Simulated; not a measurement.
Entries from a set of simulations; values are calculated unless marked as measured.

**The honeycomb BP bilayer (AB) under a gate**

The cell holds 4 atoms: 2 P and 2 B. Cell: a = 3.202 Å, b = 3.202 Å, c = 36.761 Å, α = 90.0°, β = 90.0°, γ = 120.0°. Regions: layer 1: honeycomb BP, 2 atoms (1 P and 1 B); layer 2: honeycomb BP, 2 atoms (1 P and 1 B). Vacuum lies along c.

```
method                                      : plane-wave DFT, PBE-D3(BJ), built-in PAW (and 1 further level or step)
program                                     : unnamed code
settings of one run                         : cutoff 420 eV, 90×90×1 k-mesh, Fermi-Dirac occupations, smearing width 0.02585 eV, 2 layers, stack honeycomb BP bilayer (AB), gates one, above, added electrons 0, PAW set soft 2, distance from the layer to a gate 5 Å
cost                                        : 12 runs, 25 min in all on 4 threads of Arm Neoverse V1, shared host (the runs of this entry)
notes                                       : The program’s warnings: xc potential rough in thin density.
gap with uncharged gates                    : 0.740 eV
gate voltage at 10×10¹³ holes per cm²       : -7.34 V
gate voltage at 10×10¹³ electrons per cm²   : +7.38 V
total capacitance near 8×10¹³ holes per cm² : 2.27 µF/cm²
```

Putting 10×10¹³ holes per cm² on the layer takes -7.34 V on the gate; how far the Fermi level moves against the bands is taken for single layers without spin and with an even electron count alone. Between the first holes and the first electrons the voltage runs over 2.17 V: the drop across the plates for that charge, plus the way of the Fermi level through the region of the 0.74 eV gap. The zero of the voltage lies where the smearing puts the uncharged Fermi level.

[Logs are printed without paths, hosts, clocks, repeated set-up lines and the standing remarks that a program may print on its own settings, such as how far it seeks lower states.]

[Hosts, paths, dates, database ids (printed as entryN), source tags and the programs' standing remarks are cut or masked in the printed files.]

[Maps of the electrostatic potential energy from the program leave out the sawtooth potential of an applied field or a dipole correction, so their vacuum need not be flat; planar profiles and work functions include it.]
